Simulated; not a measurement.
# SiC/Be2C/Hf: a contact from a semiconductor to a metal, part 5 of 5

Wanted: barrier heights, local density of states and T(E) for SiC/Be2C/Hf. The semiconductor is SiC zinc blende(111), undoped, with its far face capped by hydrogen, and the metal is Hf hcp(0001), with Be2C fluorite(111) between them (whole trilayers). After relaxation the nearest pair at the metal is Hf–Be at 2.57 Å, at a slant. The common net has a side of 3.062 Å, which strains the semiconductor by -1.1 %, the layer between by +0.0 % and the metal by -4.3 %, against typed lattice constants near PBE's. The first steps treat the bulk crystals alone.

PBE DFT, plane waves, PAW files (the session's first sound run).

So far. Step 6 (T(E) from the semiconductor into the metal, atomic …): The semiconductor's channels close between -0.90 and +0.45 eV. In the worse lead the potential repeats within 5.3 meV, which the program lets pass. At one or more of this run's solves the program warned of density in the dipole ramp over its bound, where dipole, forces and levels can be off. Step 7 (The contact's transmission, atomic planes in the …): The semiconductor's channels close between -0.90 and +0.45 eV.

### 9. The first cell with another functional

This step: LDA DFT, plane waves, PAW files; ballistic transmission by layer matching between semi-infinite leads.

System of this step: SiC/Be2C/Hf. The cell holds 33 atoms: 9 C, 7 Si, 4 Be, 12 Hf and 1 H. Cell: a = 3.062 Å, b = 3.062 Å, c = 67.576 Å, α = 90.0°, β = 90.0°, γ = 120.0°. Regions: left electrode, 14 atoms (7 C and 7 Si); barrier, 6 atoms (4 Be and 2 C); right electrode, 12 atoms (12 Hf). Vacuum lies along c.

The first cell is run again with another functional of like gap, which tests the alignment more than the gap.

Input file input.yaml:

```yaml
crystal:
  lattice:
    - [3.062, 0.0, 0.0]
    - [-1.531, 2.6517697864, 0.0]
    - [0.0, 0.0, 67.5758790473]
  atoms:
    - { symbol: C, position: [0.66666667, 0.33333333, 0.1198652554] }
    - { symbol: Si, position: [0.0, 0.0, 0.1293431896] }
    - { symbol: C, position: [0.0, 0.0, 0.1573728415] }
    - { symbol: Si, position: [0.33333333, 0.66666667, 0.1668507757] }
    - { symbol: C, position: [0.33333333, 0.66666667, 0.1948804276] }
    - { symbol: Si, position: [0.66666667, 0.33333333, 0.2043583618] }
    - { symbol: C, position: [0.66666667, 0.33333333, 0.2323880137] }
    - { symbol: Si, position: [0.0, 0.0, 0.2418659479] }
    - { symbol: C, position: [0.0, 0.0, 0.2698955998] }
    - { symbol: Si, position: [0.33333333, 0.66666667, 0.279373534] }
    - { symbol: C, position: [0.33333333, 0.66666667, 0.3074031859] }
    - { symbol: Si, position: [0.66666667, 0.33333333, 0.3168811201] }
    - { symbol: C, position: [0.66666667, 0.33333333, 0.3449635435] }
    - { symbol: Si, position: [0.0, 0.0, 0.3543280249] }
    - { symbol: Be, position: [0.33333333, 0.66666667, 0.3880054274] }
    - { symbol: C, position: [0.66666667, 0.33333333, 0.3982210731] }
    - { symbol: Be, position: [0.0, 0.0, 0.4049414488] }
    - { symbol: Be, position: [0.66666667, 0.33333333, 0.425136924] }
    - { symbol: C, position: [0.0, 0.0, 0.4367624964] }
    - { symbol: Be, position: [0.33333333, 0.66666667, 0.4418431363] }
    - { symbol: Hf, position: [0.66666667, 0.33333333, 0.4695162467] }
    - { symbol: Hf, position: [0.33333333, 0.66666667, 0.5081580744] }
    - { symbol: Hf, position: [0.66666667, 0.33333333, 0.5470161611] }
    - { symbol: Hf, position: [0.33333333, 0.66666667, 0.5858380035] }
    - { symbol: Hf, position: [0.66666667, 0.33333333, 0.6246598458] }
    - { symbol: Hf, position: [0.33333333, 0.66666667, 0.6634816882] }
    - { symbol: Hf, position: [0.66666667, 0.33333333, 0.7023035305] }
    - { symbol: Hf, position: [0.33333333, 0.66666667, 0.7411253729] }
    - { symbol: Hf, position: [0.66666667, 0.33333333, 0.7799472152] }
    - { symbol: Hf, position: [0.33333333, 0.66666667, 0.8187690576] }
    - { symbol: Hf, position: [0.66666667, 0.33333333, 0.8575908999] }
    - { symbol: Hf, position: [0.33333333, 0.66666667, 0.8964127423] }
    - { symbol: H, position: [0.66666667, 0.33333333, 0.1035872577] }
kpoints:
  mp_grid: { grid: [12, 12, 1] }
scf:
  occupations: { method: fermi_dirac, width: 0.1 }
  max_iter: 150
hamiltonian:
  xc: lda
efield:
  axis: 3
  dipole_correction: true
output:
  transmission:
    kmesh: [18, 18]
    e_range: [-2.5, 2.5]
    de: 0.05
    leads: [[5, 7], [26, 28]]
  dos: { projected: true, e_range: [-6, 5], de: 0.05 }
  write_potential: true
  write_density: true
  volumetric_format: npy
```

The run is started by

```console
> dft run input.yaml --threads 4 --pin off --max-ram 10240MiB --backend cpu --events-out ev --progress --plain --runs-dir out
```

Numbers of over 12 decimals in the logs are rounded to 6 here.

What it wrote:

```text
[...]
Crystal: 33 atoms, lattice volume = 548.697 Å³
Basis set: ecut = 420 eV, 10665 PW (Γ)
Bands: 231, of which v1, the nominal top of the filled ones, is band 193 counted from 1 (192 counted from 0)
Symmetry: 6 space group operations
[...]
k-points: 19 of 144 (time reversal used)
[...]
SCF iter   1: F=—  HF=-192540.405503 eV  |F-HF|=—  |Δ(HF+E_count)|=         —  Δρ=1.00e-2  dr2=6.05e1  ethr=1.77e-3  p=-0.132 e·Å  D=-4.36e-2 V/Å  ΔV_dip=2.95 eV  dr2_dipole=2.38e1  V_vac-E_F(+/−)=5.08/2.21 eV  ⟨swp⟩=8.1  Hψ=19845  notcnv=0  defer=43
[...]
SCF iter  19: F=-192540.039674 eV  HF=-192540.039674 eV  |F-HF|=2.92e-8  |Δ(HF+E_count)|=   6.26e-9  Δρ=1.16e-6  dr2=3.16e-8  ethr=2.60e-11  p=-0.050 e·Å  D=-1.66e-2 V/Å  ΔV_dip=1.12 eV  dr2_dipole=9.01e-10  V_vac-E_F(+/−)=4.53/3.50 eV  ⟨swp⟩=15.2  Hψ=13353  notcnv=0
[...]
SCF 1 converged in 19 iterations: F = -192540.039674 eV  dr2 = 3.16e-8
[...]
transmission: 192 of 1887 steps passed
transmission: 380 of 1887 steps passed
[...]
transmission: 1887 of 1887 steps passed
[...]
SCF converged after 19 iterations
Free energy (F): -192540.039674 eV
[...]
Internal energy: -192539.538959 eV  (E = F + TS)
E sigma→0 (E₀):  -192539.789316 eV
Entropy (-TS):   -0.500715 eV (-15.173 meV/atom)
Fermi energy:    12.237355 eV
Dipole field:    D = -0.016621 V/Å  (p = -0.050400 e·Å, saw-weighted, corrected)
Work function:   Φ+ = 4.5328 eV (in doubt: plateau slope 6.1e-1 eV/Å)   Φ− = 3.4986 eV
[...]
--- Band table (eV; the first three rows and the last of 19) ---
  k-point 0: bands = [... 189 lower, 12.5959, 12.6865, 12.7927, 12.8871, 13.4200, 13.4200, 13.5095, 13.5095, ... 34 higher]
  k-point 1: bands = [... 189 lower, 12.6074, 12.6993, 12.7578, 12.7839, 13.1259, 13.2436, 13.2593, 13.3364, ... 34 higher]
  k-point 2: bands = [... 189 lower, 12.3437, 12.4123, 12.4648, 12.5284, 12.6114, 12.7196, 12.8115, 12.9490, ... 34 higher]
  k-point 18: bands = [... 189 lower, 11.0896, 11.3708, 11.4211, 12.1027, 12.2220, 12.2332, 12.2547, 12.2598, ... 34 higher]
--- Transmission ---
  basis      : 73 plane waves across, 51 finite elements along
  points     : 37, standing for a mesh of 18 x 18
[...]
channels       : 0.000000e0 a spin
[...]
slowest decay  : 0.1699 /Å at (0.5000, 0.0000)
[...]
channels       : 6.481481e-1 a spin
[...]
slowest decay  : 0.0394 /Å at (0.2222, 0.0000)
  junction   : crystal 0 to crystal 1, 16.97 to 41.60 Å
    transmission   : 0.000000e0 a spin
[...]
```

Elapsed: 6 min, on 4 threads of Arm Neoverse V2, shared host; peak memory 4.2 GiB; 23 min of CPU time.

Numbers from this step:

```
free energy                      : -192540.0397 eV
Fermi energy                     : 12.24 eV
channels of the upper lead       : 0.6481
potential step in the lower lead : 2.1 meV
potential step in the upper lead : 6.1 meV
```

One spin. The transmission, zone mean by energy, zero at the Fermi level:

| energy (eV) | transmission, zone mean |
| --- | --- |
| -2.50 | 0.168 |
| -2.35 | 0.0644 |
| -2.25 | 0.0283 |
| -2.10 | 0.0171 |
| -1.95 | 0.00998 |
| -1.80 | 0.00418 |
| -1.70 | 5.2e-4 |
| -1.55 | 0.00257 |
| -1.40 | 0.00278 |
| -1.30 | 0.00192 |
| -1.15 | 0.00126 |
| -1.00 | 2.6e-5 |
| -0.90 | 0 |
| -0.75 | 0 |
| -0.60 | 0 |
| -0.45 | 0 |
| -0.35 | 0 |
| -0.20 | 0 |
| -0.05 | 0 |
| 0.00 | 0 |
| 0.05 | 0 |
| 0.20 | 0 |
| 0.35 | 0 |
| 0.45 | 0 |
| 0.60 | 0.00131 |
| 0.75 | 0.0425 |
| 0.90 | 0.0208 |
| 1.00 | 0.0191 |
| 1.15 | 0.0186 |
| 1.30 | 0.0117 |
| 1.40 | 0.0123 |
| 1.55 | 0.0146 |
| 1.70 | 0.0143 |
| 1.80 | 0.0171 |
| 1.95 | 0.0261 |
| 2.10 | 0.0712 |
| 2.25 | 0.138 |
| 2.35 | 0.210 |
| 2.50 | 0.227 |

One spin. Table of open channels, zone mean by energy, zero at the Fermi level:

```csv
energy (eV),lower lead,upper lead
-2.400,1.47,0.676
-2.200,1.34,0.602
-2.000,1.11,0.590
-1.800,0.917,0.552
-1.600,0.639,0.528
-1.400,0.472,0.682
-1.200,0.306,1.03
-1.000,0.157,1.27
-0.800,0,1.27
-0.600,0,1.06
-0.400,0,0.509
-0.200,0,0.469
0.000,0,0.648
0.200,0,1.28
0.400,0,1.17
0.600,0.0278,1.25
0.800,0.0648,1.14
1.000,0.120,1.08
1.200,0.176,0.787
1.400,0.176,0.738
1.600,0.306,0.886
1.800,0.343,0.775
2.000,0.361,1.02
2.200,0.472,1.16
2.400,0.602,1.09
```

Projected DOS an atom over height of the atomic layer and energy from the Fermi level. Layers: H C Si C Si C Si C Si C Si C Si C Si Be C Be Be BeC Hf Hf Hf Hf Hf Hf Hf Hf Hf Hf Hf Hf; projections on atoms miss part of the total, and the computed bands can run out at the top of the range; a column is the mean of 2 neighbouring layers, the last of those left over.

Ten even steps from '0' (0.00 states/eV) to '9' (1.63 states/eV), each cell a mean:
```
0000000000332232
1111111000434333
1111111000533336
0000000000534445
0011101100544435
0000000100555557
0000000000555565
0000000000666665
0000000000688899
0000000100998889
0000000300433347
0000000100788887
1011100000577777
1222211010544433
2333332020445554
1332333040554445
1423332130444443
1333332020233332
2333333121111111
2222222111111111
2112222122100000
2122222111000000
```
Columns: height of the atomic layer (Å) from 7.55 to 59.3 (not evenly spaced); rows upwards: energy from the Fermi level (eV) from -6 to 5.

The semiconductor's channels close between -0.85 and +0.50 eV. In the worse lead the potential repeats within 6.1 meV, which the program lets pass. At one or more of this run's solves the program warned of density in the dipole ramp over its bound, where dipole, forces and levels can be off.

### 10. A check of the settings

This step: PBEsol DFT, plane waves, PAW files; ballistic transmission by layer matching between semi-infinite leads; changed: hamiltonian.xc = "pbesol", hamiltonian.hubbard = {"sites": [{"species": "Hf", "l": "d", "u_eff": 6.0}], "double_counting": "fll"}.

This run repeats an earlier one, its twin (the mis run, 6 atomic planes between the electrodes), with three settings changed (hamiltonian.xc, hamiltonian.hubbard.sites, hamiltonian.hubbard.double_counting; files written aside). It is meant to test how much rests on the functional and what a Hubbard term shifts. Where the input is shown as a difference, that is against the step before, not the twin.

Edit input.yaml of step 9 so:

```diff
@@ -45,3 +45,4 @@
 hamiltonian:
-  xc: lda
+  xc: pbesol
+  hubbard: { sites: [{ species: Hf, l: d, u_eff: 6.0 }], double_counting: fll }
 efield:
```

What it wrote:

```text
C: projections on atomic orbitals take those of the free atom [He] 2s2 2p2, of charge +0.00 (hamiltonian.pseudopotentials.projection_atoms); the dataset's partial waves leave at most 3.7e-9 of an orbital's norm unspanned inside its sphere
Si: projections on atomic orbitals take those of the free atom [Ne] 3s2 3p2, of charge +0.00 (hamiltonian.pseudopotentials.projection_atoms); the dataset's partial waves leave at most 6.1e-8 of an orbital's norm unspanned inside its sphere
Be: projections on atomic orbitals take those of the free atom [He] 2s2, of charge +0.00 (hamiltonian.pseudopotentials.projection_atoms); the dataset's partial waves leave at most 1.1e-9 of an orbital's norm unspanned inside its sphere
Hf: projections on atomic orbitals take those of the free atom [Kr 4d10] 4f14 5s2 5p6 5d2 6s2, of charge +0.00 (hamiltonian.pseudopotentials.projection_atoms); the dataset's partial waves leave at most 4.9e-5 of an orbital's norm unspanned inside its sphere
H: projections on atomic orbitals take those of the free atom 1s1, of charge +0.00 (hamiltonian.pseudopotentials.projection_atoms); the dataset's partial waves leave at most 1.2e-11 of an orbital's norm unspanned inside its sphere
Engine: dft, aarch64-unknown-linux-gnu
Pseudopotentials: kind: paw
Pseudopotential: C, paw, valence charge 4, recommended cutoff 420 eV (normal), C.paw
Pseudopotential: Si, paw, valence charge 4, recommended cutoff 420 eV (normal), Si.paw
Pseudopotential: Be, paw, valence charge 2, recommended cutoff 420 eV (normal), Be.paw
Pseudopotential: Hf, paw, valence charge 26, recommended cutoff 420 eV (normal), Hf.paw
Pseudopotential: H, paw, valence charge 1, recommended cutoff 420 eV (normal), H.paw
Functional definition: PBEsol
  exchange = pbesol_x
  correlation = pbesol_c
Crystal: 33 atoms, lattice volume = 548.697 Å³
Basis set: ecut = 420 eV, 10665 PW (Γ)
Bands: 231, of which v1, the nominal top of the filled ones, is band 193 counted from 1 (192 counted from 0)
Symmetry: 6 space group operations
Space group: P3m1 (ITA 156), of the structure as read, at distance tolerance 8.2e-5 Å
k-points: 19 of 144 (time reversal used)
Non-local potential: C, projectors of the file, l = 0: 2, l = 1: 2, l = 2: 1
Non-local potential: Si, projectors of the file, l = 0: 2, l = 1: 2, l = 2: 2
Non-local potential: Be, projectors of the file, l = 0: 2, l = 1: 2, l = 2: 1
Non-local potential: Hf, projectors of the file, l = 0: 3, l = 1: 2, l = 2: 2, l = 3: 3
Non-local potential: H, projectors of the file, l = 0: 2, l = 1: 1
PAW form: soft (Blöchl's): semilocal exchange-correlation on the pseudo side does not see the compensation charge
[...]
SCF 1 converged in 64 iterations: F = -194048.740871 eV  dr2 = 4.54e-8
[...]
WARN: output.transmission: not made: transmission: the Hubbard projectors on the atom 20 (counted from 0) do not fall off within 12 Å along the current: a higher cutoff may end them, or hamiltonian.hubbard.projectors: atomic, which wants another U. The run goes on to what it still can, and will not end as completed
WARN: The output density's exchange-correlation potential varies sharply where the density is thin. Do not read a vacuum level from v_tot or v_xc, or from such a field of the output density. On a cell that repeats whose density bears no net charge and no dipole along the vacuum's axis use v_es (v_loc + v_h of the components); under efield.dipole_correction with no amplitude use v_es + v_field, which holds any externa [...]
SCF converged after 64 iterations
Free energy (F): -194048.740871 eV
Harris-Foulkes:  -194048.740871 eV  (|F-HF|=1.62e-8)
Internal energy: -194048.332544 eV  (E = F + TS)
E sigma→0 (E₀):  -194048.536708 eV
Entropy (-TS):   -0.408327 eV (-12.374 meV/atom)
Fermi energy:    12.927152 eV
Dipole field:    D = -0.003928 V/Å  (p = -0.011910 e·Å, saw-weighted, corrected)
Work function:   Φ+ = 3.4875 eV (in doubt: plateau slope 6.5e-1 eV/Å)   Φ− = 3.3159 eV
Levels:          The Fermi level and band energies are counted from a zero that moves with the ramp; work functions are not
Vacuum region:   at the solve's end the planar-averaged density reaches 5.77e-3 e/Å³ inside the ramp window [0.9352, 0.0648] (bound 1e-5 e/Å³)
--- Per-component energies (eV) ---
  E_band       = -1513.155048
  E_kinetic    = 6337.691344
  E_local      = -2245217.675486  (includes V_loc(G=0)·N_el)
  E_nonlocal   = -14421.179598
  E_hartree    = 1119499.972640
  E_xc         = -4497.521024
  E_vxc        = -4180.311416  (∫ρ·V_xc dr)
  E_hubbard    = 74.802617  (on-site DFT+U / exact-exchange correction)
  E_vhub       = 39.055716  (the Hubbard potential's part of the band-sum identity)
  E_paw        = -86278.261960  (= ΣΔE_a)
  E_vpaw       = 16918.636984  (= ΣTr[D̂ρ^β])
  E_aug_tail   = -0.001193  (compensation charges beyond the density's cutoff)
  E_efield     = 0.000023  (sawtooth field / dipole correction)
  E_vefield    = 10.778013  (∫n·V_field dr)
  E_ewald      = 1030438.378040
  E_core_change = 15.462053  (= ΣΔE_core)
  E_smearing   = -0.408327  (= −TS)
  E_closure    = -0.000000  (closes the sum)
  Σ components = -194048.740871   (vs F -194048.740871, Δ=0.00e0)
--- Band table (eV; the first three rows and the last of 19) ---
  k-point 0: bands = [... 189 lower, 13.3197, 13.3900, 13.5130, 13.9242, 13.9242, 13.9373, 14.0020, 14.0020, ... 34 higher]
  k-point 1: bands = [... 189 lower, 13.3332, 13.3829, 13.4436, 13.6548, 13.8145, 13.8778, 14.0168, 14.0460, ... 34 higher]
  k-point 2: bands = [... 189 lower, 13.0175, 13.0964, 13.1912, 13.2976, 13.3688, 13.4170, 13.5811, 13.6590, ... 34 higher]
  k-point 18: bands = [... 189 lower, 11.9040, 12.0940, 12.2260, 12.4888, 12.6220, 12.7905, 12.8584, 12.9341, ... 34 higher]
Occupation matrices written to <dir>
Error: transmission: the Hubbard projectors on the atom 20 (counted from 0) do not fall off within 12 Å along the current: a higher cutoff may end them, or hamiltonian.hubbard.projectors: atomic, which wants another U
```

Run time: 12 min. Hardware: 4 threads; peak memory 5.3 GiB.

The run ended with an error after its SCF cycle had converged; no result of it is taken.

The program's message: “Error: transmission: the Hubbard projectors on the atom 20 (counted from 0) do not fall off within 12 Å along the current: a higher cutoff may end them, or hamiltonian.hubbard.projectors: atomic, whic …”

### 11. What came out

* valence edge of the semiconductor lead against the Fermi level, 6 planes: -0.85 eV
* conduction edge of the semiconductor lead against the Fermi level, 6 planes: +0.50 eV
* valence edge of the semiconductor lead against the Fermi level, 9 planes: -0.90 eV
* conduction edge of the semiconductor lead against the Fermi level, 9 planes: +0.45 eV
* valence edge of the semiconductor lead against the Fermi level, 12 planes: -0.90 eV
* conduction edge of the semiconductor lead against the Fermi level, 12 planes: +0.45 eV
* valence edge of the semiconductor lead against the Fermi level, LDA: -0.85 eV
* conduction edge of the semiconductor lead against the Fermi level, LDA: +0.50 eV

In words: The metal's Fermi level lies in the gap of the semiconductor, 0.50 eV under the first conduction channel and 0.85 eV over the last valence one, as read in the lead, away from the contact; bands can bend on the way there. The edges are read from the typed mesh and energy grid, to 0.05 eV at best. Adding 6 atomic planes to the layer under the metal moves the conduction edge by -0.05 eV, about one grid step or less. LDA moves the edges to -0.85 and +0.50 eV, 1.35 eV apart on the grid against 1.35 eV. The semiconductor is undoped and only a few nanometres thick, with its far face capped by hydrogen. A semilocal functional narrows gaps, and the two barriers add up to the gap, so their sum is too small. No spin-orbit coupling, phonons, disorder or image charges enter; the interfaces are ordered, one cell wide and lattice-matched by strain. Semilocal gaps are too small, which can bring a band edge of the barrier nearer to the Fermi level than it is.

[Logs are printed without paths, hosts, clocks, repeated set-up lines and the standing remarks that a program may print on its own settings, such as how far it seeks lower states.]

[Hosts, paths, dates, database ids (printed as entryN), source tags and the programs' standing remarks are cut or masked in the printed files.]
